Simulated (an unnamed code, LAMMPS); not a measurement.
# Aqueous Li+ and HSO4-, 4.9 mol of salt per kg of water at 330 K (163 atoms): cheaper and dearer calculations compared, part 3 of 4

One fixed geometry of aqueous Li+ and HSO4-, 4.9 mol of salt per kg of water at 330 K (163 atoms) is solved on a ladder of settings. A setting counts as converged where the r.m.s. difference of forces stays under 1 % of the r.m.s. force.

unnamed code; Kohn-Sham DFT, PBE+D4, PAW (set soft_2), plane waves.

The cell: 61 O, 4 S, 94 H and 4 Li. The network of contacts between molecules at the start is that of the classical potential that made the cell. The concentration wasn't checked against solubility and may exceed it. The density was typed from a rule of thumb and may lie off the real one at this temperature. Only the Γ point is sampled in the main run, in a cell whose shortest periodic width is 12 Å.

So far. Step 8 (K-mesh 2×2×2): Forces differ from the reference by 0.93 meV/Å r.m.s., 0.12 % of their size, well within a tolerance of 1 %; the energy by +0.16 meV/atom. It took 68 s and 9 cycles; the reference's time can't be set against it, since the two runs asked for unlike analyses. Step 9 (Norm-conserving potentials (1240 eV)): Forces differ from the reference by 22 meV/Å r.m.s., 2.9 % of their size; the pressure by -0.16 GPa and the gap by -0.013 eV.

## Step 10: Accuracy high

The program's preset is set to high. The cutoff stays at 420 eV, so this doesn't test the plane-wave basis.

This step: Kohn-Sham DFT, PBE+D4, PAW (set soft_2), plane waves (unnamed code).

Contents of input.yaml:

```yaml
crystal:
  lattice:
    - [11.65383, 0.0, 0.0]
    - [0.0, 11.65383, 0.0]
    - [0.0, 0.0, 11.65383]
  atoms:
    [... the 163 atom lines of step 3 ...]
kpoints:
  mp_grid: { grid: [1, 1, 1] }
hamiltonian:
  xc: pbe
  dispersion: d4
scf:
  occupations: { method: fixed }
output:
  forces: true
  stress: true
  populations: true
  dos:
    method: { smearing: { sigma: 0.08 } }
    de: 0.1
    projected: { site_lists: { H: [H], Li: [Li], O: [O], S: [S] } }
  eigenvalues: true
accuracy: high
```

On the command line:

```bash
$ dft run input.yaml --threads 8 --pin off --max-ram 15872MiB --backend cpu --events-out ev --progress --plain --runs-dir out
```

Numbers of over 12 decimals in the logs are rounded to 6 here.

The log of the run:

```text
[...]
Crystal: 163 atoms, lattice volume = 1582.727 Å³
Basis set: ecut = 420 eV, 31103 PW (Γ), exchange–correlation on 180×180×180 points (8 copies of the dense FFT grid, shifted against one another)
Bands: 411, of which v1, the nominal top of the filled ones, is band 248 counted from 1 (247 counted from 0)
Symmetry: 1 space group operations
[...]
k-points: 1
[...]
SCF iter   1: F=—  HF=-40556.278230 eV  |F-HF|=—  |Δ(HF+E_count)|=         —  Δρ=3.50e-3  dr2=2.50e-1  ethr=1.77e-3  ⟨swp⟩=4.0  Hψ=1578  notcnv=0  defer=159
[...]
SCF iter  11: F=—  HF=-40556.114708 eV  |F-HF|=—  |Δ(HF+E_count)|=   1.25e-9  Δρ=5.08e-7  dr2=3.14e-9  ethr=3.96e-12  ⟨swp⟩=3.0  Hψ=509  notcnv=0
SCF iter  12: F=-40556.114708 eV  HF=-40556.114708 eV  |F-HF|=1.89e-10  |Δ(HF+E_count)|=  2.04e-10  Δρ=1.34e-7  dr2=2.58e-10  ethr=1.00e-12  ⟨swp⟩=4.0  Hψ=1036  notcnv=0
[...]
SCF 1 converged in 12 iterations: F = -40556.114708 eV  dr2 = 2.58e-10
[...]
SCF converged after 12 iterations
Free energy (F): -40556.114708 eV
[...]
Internal energy: -40556.114708 eV  (E = F + TS)
E sigma→0 (E₀):  -40556.114708 eV
Fermi energy:    -0.782741 eV
[...]
Σ components = -40556.114708   (vs F -40556.114708, Δ=0.00e0)
--- Forces (eV/Å), atoms counted from 1 ---
  atom   1  O     -0.21081669    -1.29082913     3.05311721
  atom   2  S      1.39993854     1.45946313    -3.21762149
  atom   3  O      0.30421478    -0.29701861    -0.35649180
  atom   4  O     -0.56272281    -0.89157044     0.02898483
[...]
atom 163  Li     0.79702285    -0.18152800    -0.33951461
  max |Σ_I F_I| component: 1.15e-5 eV/Å
--- Stress (GPa, compression-positive) ---
        0.726641      -0.500888       0.163305
       -0.500887       0.358517      -0.403540
        0.163306      -0.403541       0.212160
  P = ⅓ Tr σ = 0.4324 GPa (4.324 kbar)
--- Band table (eV) ---
[...]
--- Löwdin populations: 163 sites ---
  site symbol       q [e]
     0      O      6.6153
     1      S      3.4760
     2      O      6.7453
[...]
162     Li      2.2396
  spilling = 0.012953 (of n_electrons = 496.000000)
```

Run time: 11 s. Hardware: 8 threads of Intel Xeon Platinum 8488C (Sapphire Rapids), shared host; peak memory 2.4 GiB; 80 s of CPU time.

Forces differ from the reference by 0.011 meV/Å r.m.s., 0.0014 % of their size, well within a tolerance of 1 %.

## Step 11: Functional PBEsol+D4

PBEsol restores the gradient expansion of exchange for slowly varying densities and usually gives shorter bonds in solids than PBE. Besides, the parameters of the dispersion term change with the functional.

This step: Kohn-Sham DFT, PBEsol+D4, PAW (set soft_2), plane waves (unnamed code).

input.yaml, the sections that differ from step 10:

```yaml
hamiltonian:
  xc: pbesol
  dispersion: d4
output:
  forces: true
  stress: true
  populations: true
  dos:
    method: { smearing: { sigma: 0.15 } }
    de: 0.1
    projected: { site_lists: { H: [H], Li: [Li], O: [O], S: [S] } }
  eigenvalues: true
# crystal, kpoints, scf: as in step 10
# accuracy: removed
```

The log of the run:

```text
[...]
Crystal: 163 atoms, lattice volume = 1582.727 Å³
Basis set: ecut = 420 eV, 31103 PW (Γ), exchange–correlation on 160×160×160 points (8 copies of the dense FFT grid, shifted against one another)
Bands: 411, of which v1, the nominal top of the filled ones, is band 248 counted from 1 (247 counted from 0)
Symmetry: 1 space group operations
[...]
k-points: 1
[...]
SCF iter   1: F=—  HF=-40059.166124 eV  |F-HF|=—  |Δ(HF+E_count)|=         —  Δρ=7.12e-3  dr2=6.37e-1  ethr=1.77e-3  ⟨swp⟩=4.0  Hψ=1579  notcnv=0  defer=159
[...]
SCF iter   9: F=—  HF=-40058.922033 eV  |F-HF|=—  |Δ(HF+E_count)|=   1.32e-6  Δρ=3.24e-6  dr2=1.62e-7  ethr=1.95e-10  ⟨swp⟩=3.0  Hψ=500  notcnv=0  defer=156
SCF iter  10: F=-40058.922033 eV  HF=-40058.922033 eV  |F-HF|=7.33e-9  |Δ(HF+E_count)|=   1.41e-7  Δρ=1.84e-6  dr2=4.77e-8  ethr=2.02e-11  ⟨swp⟩=17.0  Hψ=3033  notcnv=0
SCF 1 converged in 10 iterations: F = -40058.922033 eV  dr2 = 4.77e-8
[...]
SCF converged after 10 iterations
Free energy (F): -40058.922033 eV
[...]
Internal energy: -40058.922033 eV  (E = F + TS)
E sigma→0 (E₀):  -40058.922033 eV
Fermi energy:    -0.814575 eV
[...]
Σ components = -40058.922033   (vs F -40058.922033, Δ=0.00e0)
--- Forces (eV/Å), atoms counted from 1 ---
  atom   1  O      0.00596012    -0.99810294     2.82502818
  atom   2  S      1.33685676     1.40398937    -3.09537224
  atom   3  O      0.23223089    -0.07683476    -0.22957588
  atom   4  O     -0.70919015    -0.97597518     0.05005140
[...]
atom 163  Li     0.79654850    -0.16660446    -0.34188618
  max |Σ_I F_I| component: 5.65e-5 eV/Å
--- Stress (GPa, compression-positive) ---
        0.032212      -0.475513       0.163330
       -0.475512      -0.359554      -0.350379
        0.163331      -0.350380      -0.464916
  P = ⅓ Tr σ = -0.2641 GPa (-2.641 kbar)
--- Band table (eV) ---
[...]
--- Löwdin populations: 163 sites ---
  site symbol       q [e]
     0      O      6.6113
     1      S      3.4911
     2      O      6.7373
[...]
162     Li      2.2445
  spilling = 0.012927 (of n_electrons = 496.000000)
```

Wall time 9.5 s (8 threads); peak memory 2.2 GiB.

Forces differ from the reference by 120 meV/Å r.m.s., 16 % of their size; the pressure by -0.70 GPa and the gap by -0.034 eV.

## Step 12: Another try, on a changed input

A doubtful change is made on purpose, to see how the program answers.

This step: Kohn-Sham DFT, PBE+D4, PAW (set soft_2), localised support functions (low) (unnamed code).

input.yaml, the sections that differ from step 11:

```yaml
hamiltonian:
  xc: pbe
  dispersion: d4
scf:
  occupations: { method: tetrahedron }
  eigensolver: { kind: { support_functions: { accuracy: low } } }
  max_iter: 50
output:
  forces: true
# crystal, kpoints: as in step 11
```

The log of the run:

```text
Error: scf.eigensolver.kind.support_functions with scf.occupations.method: tetrahedron|tetrahedron_uncorrected — tetrahedra are not implemented on support functions; set another scf.occupations.method, or use scf.eigensolver.kind: auto
```

Run time: 0.02 s. Hardware: 8 threads; peak memory 0.045 GiB.

The run ended with an error.

The program's message: “Error: scf.eigensolver.kind.support_functions with scf.occupations.method: tetrahedron|tetrahedron_uncorrected — tetrahedra are not implemented on support functions; set another scf.occupations.method …”

The fault in the input: tetrahedra on support functions (support_functions.accuracy = "low" and scf.occupations.method = "tetrahedron"). The fix is to go back to the occupations of the reference.

## Step 13: The ladder side by side

Differences are against the plane-wave reference (Kohn-Sham DFT, PBE+D4, PAW (set soft_2), plane waves), whose r.m.s. force component is 0.771 eV/Å. Energies are set beside the reference only for runs with its functional, potentials and electron count. The program adds a Pulay correction for the finite basis to its stress, so pressure follows the cutoff otherwise than in a code without one. Times are for 8 threads of Intel Xeon Platinum 8488C (Sapphire Rapids), shared host. The reference's time includes ELF and grids, which some other runs skip.

| run | Δ force, r.m.s. (meV/Å) | share of r.m.s. force (%) | Δ energy (meV/atom) | Δ pressure (GPa) | Δ gap (eV) | cycles | time | host memory (GiB) |
| --- | --- | --- | --- | --- | --- | --- | --- | --- |
| reference | - | - | - | - | - | 9 | 10 s | 2.2 |
| cutoff 600 eV | 7.93 | 1.03 | -4.42 | -0.0539 | 7.0e-4 | 9 | 14 s | 3.4 |
| support functions medium | 11.8 | 1.53 | -5.67 | -0.078 | -1.0e-4 | 13 | 76 s | 3.8 |
| functional PBE0+D4 ‡ | 388 | 50.4 | - | -3.04 | 2.65 | 17 | 1.9 min | 5.3 |
| functional revPBE+D4 ‡ | 64.0 | 8.31 | - | 0.251 | 0.225 | 9 | 9.6 s | 2.2 |
| k-mesh 2×2×2 | 0.927 | 0.120 | 0.159 | -0.0047 | 0.0012 | 9 | 68 s | 12 |
| norm-conserving potentials (1240 eV) | 22.3 | 2.89 | - | -0.162 | -0.0132 | 12 | 38 s | 7.9 |
| accuracy high | 0.011 | 0.0014 | 0 | 0 | 0 | 12 | 11 s | 2.4 |
| functional PBEsol+D4 | 120 | 15.6 | - | -0.697 | -0.0342 | 10 | 9.5 s | 2.2 |

‡ The program warns that the dispersion model switches parameters near this geometry, so part of these differences may be an artefact.

## Step 14: The reference in detail

The comparisons rest on this run, so its electronic structure is set out here.

Neighbours are counted within 1.21 Å (H-O), 2.58 Å (O-Li), 2.02 Å (O-S).

Length of the force by element and coordination:

| element | coordination | atoms | mean length of the force (eV/Å) | spread | least | most |
| --- | --- | --- | --- | --- | --- | --- |
| H | all | 94 | 1.03 | 0.354 | 0.409 | 2.58 |
| Li | all | 4 | 0.820 | 0.277 | 0.359 | 1.10 |
| O | all | 61 | 1.09 | 0.864 | 0.189 | 4.19 |
| O | 1 | 6 | 2.21 | 1.20 | 0.555 | 4.19 |
| O | 2 | 45 | 1.03 | 0.773 | 0.189 | 3.32 |
| O | 3 | 10 | 0.677 | 0.258 | 0.390 | 1.34 |
| S | all | 4 | 3.73 | 0.708 | 2.61 | 4.57 |

Löwdin charges by element and coordination (they lack the spilled electrons, 0.039 e an atom on average):

| element | coordination | atoms | mean charge (e) | spread | least | most |
| --- | --- | --- | --- | --- | --- | --- |
| H | all | 94 | 0.388 | 0.0133 | 0.360 | 0.446 |
| Li | all | 4 | 0.768 | 0.0048 | 0.760 | 0.773 |
| O | all | 61 | -0.709 | 0.0428 | -0.818 | -0.615 |
| O | 1 | 6 | -0.730 | 0.0119 | -0.745 | -0.713 |
| O | 2 | 45 | -0.700 | 0.0459 | -0.818 | -0.615 |
| O | 3 | 10 | -0.735 | 0.0182 | -0.762 | -0.701 |
| S | all | 4 | 2.54 | 0.0159 | 2.52 | 2.56 |

States in the cell by windows of 1 eV, zero at the Fermi level; the larger projections on atomic orbitals stand beside the total:

| from (eV) | to (eV) | total | O p | H s | O s |
| --- | --- | --- | --- | --- | --- |
| -14 | -13 | 0.0 | 0.0 | 0.0 | 0.0 |
| -13 | -12 | 0.1 | 0.0 | 0.0 | 0.0 |
| -12 | -11 | 1.9 | 1.0 | 0.2 | 0.3 |
| -11 | -10 | 5.4 | 2.6 | 0.6 | 1.3 |
| -10 | -9 | 4.7 | 2.8 | 0.7 | 0.5 |
| -9 | -8 | 15.7 | 10.2 | 3.3 | 0.9 |
| -8 | -7 | 48.8 | 33.1 | 12.1 | 1.7 |
| -7 | -6 | 45.2 | 31.3 | 10.3 | 1.8 |
| -6 | -5 | 10.4 | 8.1 | 0.9 | 0.9 |
| -5 | -4 | 37.1 | 30.7 | 2.6 | 2.7 |
| -4 | -3 | 54.0 | 46.6 | 2.5 | 3.4 |
| -3 | -2 | 41.3 | 37.9 | 0.9 | 1.8 |
| -2 | -1 | 78.0 | 76.4 | 0.4 | 0.4 |
| -1 | 0 | 22.4 | 22.0 | 0.1 | 0.1 |
| 0 | 1 | 1.0 | 1.0 | 0.0 | 0.0 |
| 1 | 3 | 0.0 | 0.0 | 0.0 | 0.0 |
| 3 | 4 | 1.7 | 0.1 | 0.9 | 0.4 |
| 4 | 5 | 1.2 | 0.1 | 0.7 | 0.2 |

With fixed occupations the program's Fermi level is the highest filled level; weight inside the gap is the broadening of levels at its edges.

Between -26 and -14 eV lie 122 more states.

The levels nearest the highest filled one (over half full), pooled over k-points and spins:

| level less the highest filled one (eV) | occupation |
| --- | --- |
| -0.749 | 2 |
| -0.643 | 2 |
| -0.565 | 2 |
| -0.492 | 2 |
| -0.447 | 2 |
| 0 | 2 |
| 3.88 | 0 |
| 5.03 | 0 |
| 5.15 | 0 |
| 5.32 | 0 |
| 5.41 | 0 |
| 5.57 | 0 |

ELF in the bc plane at fractional x = 0.229, with atoms of O and H and Li within 0.2 Å of it. It is the smooth field of the valence electrons, not physical close to the nuclei.

Ten even steps from '0' (0.01 × 1e-1) to '9' (9.82 × 1e-1), each cell a mean:
```
873003788752278875100026873000147
763100467630268873000000110000367
763100012200035531000014676400267
541000000000000000000147778740035
100000000000000000111257547851000
000000000012222102554346777630000
000000000156668723887643332100121
200121100278779933888751000015765
520133431278667611677740000158887
740134673057875200133210000267557
530011331012333100000000000257776
100000000000377410000000000036763
000000000002466410000000000001210
000000000002566410024420000000001
210000000001333100378753100000123
100000000000003521787777520000011
000000000000018951786588730000000
200000000134412311688875310001223
731000001478875200366421000014578
851000001478788510000001211015789
741000001257776200000157766623677
420001344445531000000378668951466
321004777764444543000267557730012
983005885674468875100037986200027
```
Columns run along b (11.7 Å), rows up along c (11.7 Å). Atoms in or near the plane, at fractional coordinates: O at (0.76, 0.81), O at (0.93, 0.59), H at (0.00, 0.01), O at (0.63, 0.32), O at (0.37, 0.65), H at (0.45, 0.69), O at (0.74, 0.07), H at (0.83, 0.10), H at (0.74, 0.99), Li at (0.45, 0.31).

Electrostatic potential energy in the bc plane at fractional x = 0.229, with atoms of O and H and Li within 0.2 Å of it. With pseudopotentials it is smooth inside the atoms' cores, unlike the true potential.

Values in eV, 13 rows by 16 columns, each cell a mean:
```
 -2   5   6  -2  -8   1  -6 -15   3   5   4  -4  -3   5   5   1
  6   6   6   6   6   5   6   6   5   5   4  -1  -9   4   6   6
  6   5   5   5   5   6   5   5   5   3  -3 -21 -33  -1   5   6
  5   5   5   5   5   1  -5 -11   1 -15 -10  -6  -1   4   6   6
  4   5   4   2   3 -20 -32 -11   1 -14  -4   2   2   3  -9  -9
  1   4   4  -1   2   2  -4   1   4   4   4   4   4   3 -24 -22
  5   5   5   4   4   4  -5   0   5   5   5   5   5   5   1   3
  6   5   5   5   5   5   3   2   4   5   4   5   5   6   6   6
  6   5   4   4   5   4  -5 -21  -2 -17 -28  -5   3   6   6   6
  3   5   5   5   5   3  -3 -12   0  -5 -11   1   4   5   5   3
 -3   4   5   5   4 -18 -19   4   5   6   6   5   4   3   1 -22
  3   5   5   3  -5 -18  -7   4   5   5   5 -17 -25 -19   1  -4
-13   4   5 -15 -32 -24 -11 -10   3   5   4 -19 -22   1   4  -2
```
Columns run along b (11.7 Å; values clipped at the 3rd and 97th percentile), rows up along c (11.7 Å). Atoms in or near the plane, at fractional coordinates: O at (0.76, 0.81), O at (0.93, 0.59), H at (0.00, 0.01), O at (0.63, 0.32), O at (0.37, 0.65), H at (0.45, 0.69), O at (0.74, 0.07), H at (0.83, 0.10), H at (0.74, 0.99), Li at (0.45, 0.31).

Mean Löwdin charges: H +0.39, Li +0.77, O -0.71, S +2.54 e (they miss 1.3 % of the electrons, so they add up to more than the cell's charge). The largest share in the top eV of filled states is O p (99 % of the projected weight), and in the lowest eV of empty states H s (58 % of the projected weight).

(Continued in part 4 of 4.)

[Logs are printed without paths, hosts, clocks, repeated set-up lines and the standing remarks that a program may print on its own settings, such as how far it seeks lower states.]

[Hosts, paths, dates, database ids (printed as entryN), source tags and the programs' standing remarks are cut or masked in the printed files.]
